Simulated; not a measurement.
# Stack of 2H-VSe2 under 2H-WSSe, shifted by a third of the diagonal in a perpendicular field, part 3 of 6

What dipole does a perpendicular field induce in the stack of 2H-VSe2 under 2H-WSSe, shifted by a third of the diagonal? A positive field points along +c.

Plane-wave DFT, PBE+U-D3(BJ), built-in PAW.

So far, work function, upper face (eV): step 3 (atoms held, field 0) 5.66.

**5. Single point, field -0.1 V/Å**

The input, input.yaml:

```yaml
crystal:
  lattice:
    - [3.3174929512, 0.0, 0.0]
    - [-1.6587464756, 2.8137900817, 0.0]
    - [0.0, 0.0, 27.6922635251]
  atoms:
    - { symbol: Se, position: [0.333197751, 0.6663955021, 0.3250005184], spin: -0.17 }
    - { symbol: V, position: [0.0023969793, 0.0047939586, 0.387519452], spin: 2.05 }
    - { symbol: Se, position: [0.3334271947, 0.6668543894, 0.4492054251], spin: -0.18 }
    - { symbol: Se, position: [0.6662761236, 0.3325522473, 0.5590687245] }
    - { symbol: W, position: [0.3316568428, 0.6633136857, 0.6202731834], spin: -0.01 }
    - { symbol: S, position: [0.6663784418, 0.3327568836, 0.6749994816] }
magnetization:
  spin_polarized: true
kpoints:
  mp_grid: { grid: [18, 18, 1] }
  band_path:
    path: [[0, 0, 0], [0.5, 0, 0], [0.33333333, 0.33333333, 0], [0, 0, 0]]
    npoints: 16
hamiltonian:
  xc: pbe
  dispersion: d3bj
  hubbard: { sites: [{ species: V, l: d, u_eff: 4.0 }] }
scf:
  occupations: { method: fermi_dirac, width: 0.05 }
  convergence: { dr2_threshold: 1.0e-10 }
efield:
  axis: 3
  dipole_correction: true
  ramp_position: 0.9549
  ramp_width: 0.0849
  amplitude: -0.1
output:
  write_potential: true
  write_density: true
  volumetric_format: npy
```

Command:

```
> dft run input.yaml --threads 4 --pin off --max-ram 12288MiB --backend cpu --events-out ev --progress --plain --runs-dir out
```

Numbers of over 12 decimals in the logs are rounded to 6 here.

What it wrote:

```text
Se: projections on atomic orbitals take those of the free atom [Ar] 3d10 4s2 4p4, of charge +0.00 (hamiltonian.pseudopotentials.projection_atoms); the dataset's partial waves leave at most 2.3e-6 of an orbital's norm unspanned inside its sphere
V: projections on atomic orbitals take those of the free atom [Ne] 3s2 3p6 3d3 4s2, of charge +0.00 (hamiltonian.pseudopotentials.projection_atoms); the dataset's partial waves leave at most 5.8e-7 of an orbital's norm unspanned inside its sphere
W: projections on atomic orbitals take those of the free atom [Kr 4d10 4f14] 5s2 5p6 5d4 6s2, of charge +0.00 (hamiltonian.pseudopotentials.projection_atoms); the dataset's partial waves leave at most 6.5e-5 of an orbital's norm unspanned inside its sphere
S: projections on atomic orbitals take those of the free atom [Ne] 3s2 3p4, of charge +0.00 (hamiltonian.pseudopotentials.projection_atoms); the dataset's partial waves leave at most 1.6e-7 of an orbital's norm unspanned inside its sphere
Engine: dft, aarch64-unknown-linux-gnu
Pseudopotentials: kind: paw
Pseudopotential: Se, paw, valence charge 16, recommended cutoff 420 eV (normal), Se.paw
Pseudopotential: V, paw, valence charge 13, recommended cutoff 420 eV (normal), V.paw
Pseudopotential: W, paw, valence charge 14, recommended cutoff 420 eV (normal), W.paw
Pseudopotential: S, paw, valence charge 6, recommended cutoff 420 eV (normal), S.paw
Functional definition: PBE
  parameter kappa = 0.804
  parameter beta = 0.066725
  exchange = pbe_x(kappa = kappa, mu = beta*pi^2/3)
  correlation = pbe_c(beta = beta)
Crystal: 6 atoms, lattice volume = 258.500 Å³
Basis set: ecut = 420 eV, 5169 PW (Γ)
Bands: 51, of which v1, the nominal top of the filled ones, is band 41 counted from 1 (40 counted from 0)
Symmetry: 2 space group operations
k-points: 91 of 324 (time reversal used)
Non-local potential: Se, projectors of the file, l = 0: 2, l = 1: 2, l = 2: 3, l = 3: 1
Non-local potential: V, projectors of the file, l = 0: 3, l = 1: 2, l = 2: 3, l = 3: 1
Non-local potential: W, projectors of the file, l = 0: 3, l = 1: 2, l = 2: 2, l = 3: 1
Non-local potential: S, projectors of the file, l = 0: 2, l = 1: 2, l = 2: 2
PAW form: soft (Blöchl's): semilocal exchange-correlation on the pseudo side does not see the compensation charge
PAW one-centre angular grid: Se, 590 points (default); XC on 64 Gauss nodes
PAW one-centre angular grid: V, 590 points (default); XC on 64 Gauss nodes
PAW one-centre angular grid: W, 590 points (default); XC on 64 Gauss nodes
PAW one-centre angular grid: S, 110 points (default); XC on 64 Gauss nodes
Initial density: superposition of atomic densities (neutral atoms: chi_scale 0, normalization atom, screened)
Starting moments: Σ|m| = 2.41 μB on 4 of 6 sites
Initial wavefunctions: pseudopotential atomic-orbital guess
Functional: x = pbe(κ = 0.804, μ = 0.219515), c = pbe(β = 0.066725)
[...]
SCF iter   3: F=—  HF=-30608.807452 eV  |F-HF|=—  |Δ(HF+E_count)|=   9.37e-3  Δρ=1.09e-2 (↑1.09e-2 ↓6.88e-3)  dr2=1.72e0  dr2_m=3.01e-2  M=1.112 μB ∫|m|=2.904 μB  β_m=0.30  ethr=3.05e-3  p=-0.055 e·Å  D=-3.83e-2 V/Å  ΔV_dip=1.06 eV  dr2_dipole=4.99e-2  V_vac-E_F(+/−)=4.60/6.03 eV  ⟨swp⟩=2.6  Hψ=16070  notcnv=0  defer=236  κ⁻¹=1.3e-1(r=2)
SCF iter   4: F=—  HF=-30608.773956 eV  |F-HF|=—  |Δ(HF+E_count)|=   3.35e-2  Δρ=5.33e-3 (↑5.33e-3 ↓5.08e-3)  dr2=1.44e0  dr2_m=2.61e-3  M=1.173 μB ∫|m|=3.031 μB  β_m=0.30  ethr=2.12e-3  p=-0.067 e·Å  D=-4.66e-2 V/Å  ΔV_dip=1.29 eV  dr2_dipole=1.93e-3  V_vac-E_F(+/−)=4.28/5.48 eV  ⟨swp⟩=2.8  Hψ=13006  notcnv=0  defer=356  κ⁻¹=8.0e-2(r=3)
SCF iter   5: F=—  HF=-30608.697432 eV  |F-HF|=—  |Δ(HF+E_count)|=   7.65e-2  Δρ=3.32e-3 (↑3.29e-3 ↓3.32e-3)  dr2=2.30e-1  dr2_m=2.82e-3  M=1.196 μB ∫|m|=3.103 μB  β_m=0.30  ethr=1.78e-3  p=-0.043 e·Å  D=-3.03e-2 V/Å  ΔV_dip=0.84 eV  dr2_dipole=7.40e-2  V_vac-E_F(+/−)=4.51/6.16 eV  ⟨swp⟩=2.0  Hψ=11657  notcnv=0  defer=350  κ⁻¹=1.7e-2(r=4)
SCF iter   6: F=—  HF=-30608.700679 eV  |F-HF|=—  |Δ(HF+E_count)|=   3.25e-3  Δρ=2.64e-3 (↑2.55e-3 ↓2.64e-3)  dr2=1.79e-1  dr2_m=2.35e-3  M=1.188 μB ∫|m|=3.142 μB  β_m=1.00  ethr=2.84e-4  p=-0.097 e·Å  D=-6.82e-2 V/Å  ΔV_dip=1.89 eV  dr2_dipole=8.17e-2  V_vac-E_F(+/−)=5.23/5.83 eV  ⟨swp⟩=3.0  Hψ=14822  notcnv=0  defer=374  κ⁻¹=6.8e-3(r=5)
SCF iter   7: F=—  HF=-30608.705787 eV  |F-HF|=—  |Δ(HF+E_count)|=   5.11e-3  Δρ=2.19e-3 (↑2.19e-3 ↓1.57e-3)  dr2=4.75e-2  dr2_m=1.87e-3  M=1.233 μB ∫|m|=3.203 μB  β_m=0.30  ethr=2.21e-4  p=-0.067 e·Å  D=-4.70e-2 V/Å  ΔV_dip=1.30 eV  dr2_dipole=9.61e-3  V_vac-E_F(+/−)=4.80/5.98 eV  ⟨swp⟩=2.2  Hψ=12123  notcnv=0  defer=411  κ⁻¹=1.4e-3(r=6)
SCF iter   8: F=—  HF=-30608.713375 eV  |F-HF|=—  |Δ(HF+E_count)|=   7.59e-3  Δρ=1.98e-3 (↑1.98e-3 ↓6.52e-4)  dr2=8.66e-2  dr2_m=2.94e-3  M=1.243 μB ∫|m|=3.247 μB  β_m=1.00  ethr=5.86e-5  p=-0.086 e·Å  D=-6.02e-2 V/Å  ΔV_dip=1.67 eV  dr2_dipole=3.23e-2  V_vac-E_F(+/−)=5.03/5.85 eV  ⟨swp⟩=2.0  Hψ=12984  notcnv=0  defer=412  κ⁻¹=5.1e-4(r=7)
SCF iter   9: F=—  HF=-30608.716944 eV  |F-HF|=—  |Δ(HF+E_count)|=   3.57e-3  Δρ=1.40e-3 (↑1.40e-3 ↓5.13e-4)  dr2=1.04e-2  dr2_m=7.59e-4  M=1.278 μB ∫|m|=3.268 μB  β_m=0.30  ethr=5.86e-5  p=-0.078 e·Å  D=-5.43e-2 V/Å  ΔV_dip=1.50 eV  dr2_dipole=1.22e-4  V_vac-E_F(+/−)=4.92/5.90 eV  ⟨swp⟩=1.3  Hψ=10083  notcnv=0  defer=412  κ⁻¹=1.5e-4(r=8)
[...]
spin-set hold released at iteration 10 (site moments contracting): the magnetisation degrees of freedom join the quasi-Newton model from the next iteration; the mixer history was flushed
[...]
SCF 1 converged in 78 iterations: F = -30608.710661 eV  dr2 = 2.81e-11
[...]
Symmetry: 1 space group operations
k-points: 164 of 324 (time reversal used)
[...]
Starting moments: Σ|m| = 2.41 μB on 4 of 6 sites; this step starts from the density that it was given
[...]
efield: sawtooth ramp at fractional position 0.9549 (kept from the solve that this one continues, or follows in the run), width 0.0849; the density the first Hamiltonian is built on has a dipole p = -0.081 e·Å; the dipole correction subtracts the counter field D = -5.66e-2 V/Å, which shifts the + side's vacuum level by +1.57 eV against the − side's; the planar-averaged density in the ramp window peaks in size at 6.9e-6 e/Å³
[...]
```

Elapsed: 28 min, on 4 threads of Arm Neoverse V1, shared host; peak memory 8.6 GiB.

The run was cut off at the time limit after its SCF cycle had converged; no result of it is taken.

**6. Atoms held, field 0.2 V/Å**

Edit input.yaml of step 5 so:

```diff
@@ -31,3 +31,3 @@
   ramp_width: 0.0849
-  amplitude: -0.1
+  amplitude: 0.2
 output:
```

What it wrote:

```text
[...]
Crystal: 6 atoms, lattice volume = 258.500 Å³
Basis set: ecut = 420 eV, 5169 PW (Γ)
Bands: 51, of which v1, the nominal top of the filled ones, is band 41 counted from 1 (40 counted from 0)
Symmetry: 2 space group operations
k-points: 91 of 324 (time reversal used)
[...]
Starting moments: Σ|m| = 2.41 μB on 4 of 6 sites
[...]
k-point 1 ↑: bands = [... 37 lower, 1.1511, 1.4766, 1.4853, 2.0398, 4.1715, 4.6120, 4.6188, 4.6764, ... 6 higher]
  k-point 2 ↑: bands = [... 37 lower, 1.2025, 1.3236, 1.4445, 1.9030, 3.5683, 4.2053, 4.5092, 4.5472, ... 6 higher]
  k-point 90 ↓: bands = [... 37 lower, 0.0447, 0.8619, 1.3751, 4.0063, 4.4494, 4.6484, 5.1986, 5.7185, ... 6 higher]
Occupation matrices written to <dir>
[key lines of the parts left out:]
SCF converged after 51 iterations
Magnetization: 1.9037 μB (41.4519 up, 39.5481 down)
Free energy (F): -30608.839801 eV
Fermi energy:    1.958284 eV
Dipole field:    D = 0.085997 V/Å  (p = 0.122852 e·Å, saw-weighted, corrected)
```

It took 15 min on 4 threads; peak memory 8.6 GiB.

The dipole is 0.123 e·Å, 0.122 e·Å from its value without field.

**7. Atoms held, field -0.2 V/Å**

Edit input.yaml of step 6 so:

```diff
@@ -31,3 +31,3 @@
   ramp_width: 0.0849
-  amplitude: 0.2
+  amplitude: -0.2
 output:
```

What it wrote:

```text
Se: projections on atomic orbitals take those of the free atom [Ar] 3d10 4s2 4p4, of charge +0.00 (hamiltonian.pseudopotentials.projection_atoms); the dataset's partial waves leave at most 2.3e-6 of an orbital's norm unspanned inside its sphere
V: projections on atomic orbitals take those of the free atom [Ne] 3s2 3p6 3d3 4s2, of charge +0.00 (hamiltonian.pseudopotentials.projection_atoms); the dataset's partial waves leave at most 5.8e-7 of an orbital's norm unspanned inside its sphere
W: projections on atomic orbitals take those of the free atom [Kr 4d10 4f14] 5s2 5p6 5d4 6s2, of charge +0.00 (hamiltonian.pseudopotentials.projection_atoms); the dataset's partial waves leave at most 6.5e-5 of an orbital's norm unspanned inside its sphere
S: projections on atomic orbitals take those of the free atom [Ne] 3s2 3p4, of charge +0.00 (hamiltonian.pseudopotentials.projection_atoms); the dataset's partial waves leave at most 1.6e-7 of an orbital's norm unspanned inside its sphere
Engine: dft, aarch64-unknown-linux-gnu
Pseudopotentials: kind: paw
Pseudopotential: Se, paw, valence charge 16, recommended cutoff 420 eV (normal), Se.paw
Pseudopotential: V, paw, valence charge 13, recommended cutoff 420 eV (normal), V.paw
Pseudopotential: W, paw, valence charge 14, recommended cutoff 420 eV (normal), W.paw
Pseudopotential: S, paw, valence charge 6, recommended cutoff 420 eV (normal), S.paw
Functional definition: PBE
  parameter kappa = 0.804
  parameter beta = 0.066725
  exchange = pbe_x(kappa = kappa, mu = beta*pi^2/3)
  correlation = pbe_c(beta = beta)
Crystal: 6 atoms, lattice volume = 258.500 Å³
Basis set: ecut = 420 eV, 5169 PW (Γ)
Bands: 51, of which v1, the nominal top of the filled ones, is band 41 counted from 1 (40 counted from 0)
Symmetry: 2 space group operations
k-points: 91 of 324 (time reversal used)
Non-local potential: Se, projectors of the file, l = 0: 2, l = 1: 2, l = 2: 3, l = 3: 1
Non-local potential: V, projectors of the file, l = 0: 3, l = 1: 2, l = 2: 3, l = 3: 1
Non-local potential: W, projectors of the file, l = 0: 3, l = 1: 2, l = 2: 2, l = 3: 1
Non-local potential: S, projectors of the file, l = 0: 2, l = 1: 2, l = 2: 2
PAW form: soft (Blöchl's): semilocal exchange-correlation on the pseudo side does not see the compensation charge
PAW one-centre angular grid: Se, 590 points (default); XC on 64 Gauss nodes
PAW one-centre angular grid: V, 590 points (default); XC on 64 Gauss nodes
PAW one-centre angular grid: W, 590 points (default); XC on 64 Gauss nodes
PAW one-centre angular grid: S, 110 points (default); XC on 64 Gauss nodes
Initial density: superposition of atomic densities (neutral atoms: chi_scale 0, normalization atom, screened)
Starting moments: Σ|m| = 2.41 μB on 4 of 6 sites
Initial wavefunctions: pseudopotential atomic-orbital guess
Functional: x = pbe(κ = 0.804, μ = 0.219515), c = pbe(β = 0.066725)
[...]
SCF iter   4: F=—  HF=-30608.788393 eV  |F-HF|=—  |Δ(HF+E_count)|=   3.22e-2  Δρ=5.41e-3 (↑5.41e-3 ↓5.13e-3)  dr2=1.48e0  dr2_m=2.67e-3  M=1.175 μB ∫|m|=3.028 μB  β_m=0.30  ethr=2.15e-3  p=-0.131 e·Å  D=-9.20e-2 V/Å  ΔV_dip=2.55 eV  dr2_dipole=9.53e-3  V_vac-E_F(+/−)=3.64/6.07 eV  ⟨swp⟩=2.8  Hψ=13263  notcnv=0  defer=329  κ⁻¹=7.9e-2(r=3)
SCF iter   5: F=—  HF=-30608.708486 eV  |F-HF|=—  |Δ(HF+E_count)|=   7.99e-2  Δρ=3.33e-3 (↑3.32e-3 ↓3.33e-3)  dr2=2.33e-1  dr2_m=2.99e-3  M=1.198 μB ∫|m|=3.103 μB  β_m=0.30  ethr=1.83e-3  p=-0.100 e·Å  D=-7.03e-2 V/Å  ΔV_dip=1.95 eV  dr2_dipole=7.60e-2  V_vac-E_F(+/−)=3.77/6.80 eV  ⟨swp⟩=2.1  Hψ=12192  notcnv=0  defer=331  κ⁻¹=1.6e-2(r=4)
SCF iter   6: F=—  HF=-30608.709905 eV  |F-HF|=—  |Δ(HF+E_count)|=   1.42e-3  Δρ=2.61e-3 (↑2.44e-3 ↓2.61e-3)  dr2=1.26e-1  dr2_m=1.90e-3  M=1.184 μB ∫|m|=3.131 μB  β_m=1.00  ethr=2.88e-4  p=-0.155 e·Å  D=-1.08e-1 V/Å  ΔV_dip=3.00 eV  dr2_dipole=4.59e-2  V_vac-E_F(+/−)=4.51/6.49 eV  ⟨swp⟩=3.0  Hψ=14915  notcnv=0  defer=379  κ⁻¹=5.9e-3(r=5)
SCF iter   7: F=—  HF=-30608.715366 eV  |F-HF|=—  |Δ(HF+E_count)|=   5.46e-3  Δρ=2.16e-3 (↑2.16e-3 ↓1.50e-3)  dr2=3.87e-2  dr2_m=2.17e-3  M=1.229 μB ∫|m|=3.201 μB  β_m=0.30  ethr=1.56e-4  p=-0.128 e·Å  D=-8.98e-2 V/Å  ΔV_dip=2.49 eV  dr2_dipole=6.35e-3  V_vac-E_F(+/−)=4.11/6.60 eV  ⟨swp⟩=2.2  Hψ=12069  notcnv=0  defer=395  κ⁻¹=1.5e-3(r=6)
SCF iter   8: F=—  HF=-30608.724254 eV  |F-HF|=—  |Δ(HF+E_count)|=   8.89e-3  Δρ=2.15e-3 (↑2.15e-3 ↓6.58e-4)  dr2=9.13e-2  dr2_m=3.50e-3  M=1.240 μB ∫|m|=3.247 μB  β_m=1.00  ethr=4.78e-5  p=-0.147 e·Å  D=-1.03e-1 V/Å  ΔV_dip=2.85 eV  dr2_dipole=3.35e-2  V_vac-E_F(+/−)=4.36/6.48 eV  ⟨swp⟩=2.0  Hψ=13940  notcnv=0  defer=410  κ⁻¹=6.1e-4(r=7)
SCF iter   9: F=—  HF=-30608.727538 eV  |F-HF|=—  |Δ(HF+E_count)|=   3.28e-3  Δρ=1.57e-3 (↑1.57e-3 ↓5.56e-4)  dr2=1.48e-2  dr2_m=9.04e-4  M=1.278 μB ∫|m|=3.271 μB  β_m=0.30  ethr=4.78e-5  p=-0.138 e·Å  D=-9.67e-2 V/Å  ΔV_dip=2.68 eV  dr2_dipole=3.65e-4  V_vac-E_F(+/−)=4.24/6.53 eV  ⟨swp⟩=1.6  Hψ=9755  notcnv=0  defer=410  κ⁻¹=1.6e-4(r=8)
[...]
spin-set hold released at iteration 11 (site moments contracting): the magnetisation degrees of freedom join the quasi-Newton model from the next iteration; the mixer history was flushed
[...]
SCF iter  76: F=-30608.721726 eV  HF=-30608.721726 eV  |F-HF|=3.64e-12  |Δ(HF+E_count)|=  1.75e-10  Δρ=6.98e-8 (↑6.98e-8 ↓3.83e-8)  dr2=1.64e-11  dr2_m=1.91e-12  M=1.191 μB ∫|m|=3.301 μB  ethr=1.00e-12  p=-0.140 e·Å  D=-9.83e-2 V/Å  ΔV_dip=2.72 eV  dr2_dipole=2.65e-16  V_vac-E_F(+/−)=4.18/6.43 eV  ⟨swp⟩=3.0  Hψ=20417  notcnv=0
SCF 1 converged in 76 iterations: F = -30608.721726 eV  dr2 = 1.64e-11
[...]
Symmetry: 1 space group operations
k-points: 164 of 324 (time reversal used)
[...]
Starting moments: Σ|m| = 2.41 μB on 4 of 6 sites; this step starts from the density that it was given
[...]
efield: sawtooth ramp at fractional position 0.9549 (kept from the solve that this one continues, or follows in the run), width 0.0849; the density the first Hamiltonian is built on has a dipole p = -0.140 e·Å; the dipole correction subtracts the counter field D = -9.83e-2 V/Å, which shifts the + side's vacuum level by +2.72 eV against the − side's; the planar-averaged density in the ramp window peaks in size at 6.9e-6 e/Å³
[...]
```

Run time: 23 min. Hardware: 4 threads; peak memory 8.6 GiB.

The run was cut off at the time limit after its SCF cycle had converged; no result of it is taken.

(Part 3 of 6 ends here.)

[Logs are printed without paths, hosts, clocks, repeated set-up lines and the standing remarks that a program may print on its own settings, such as how far it seeks lower states.]

[Hosts, paths, dates, database ids (printed as entryN), source tags and the programs' standing remarks are cut or masked in the printed files.]

[Maps of the electrostatic potential energy from the program leave out the sawtooth potential of an applied field or a dipole correction, so their vacuum need not be flat; planar profiles and work functions include it.]
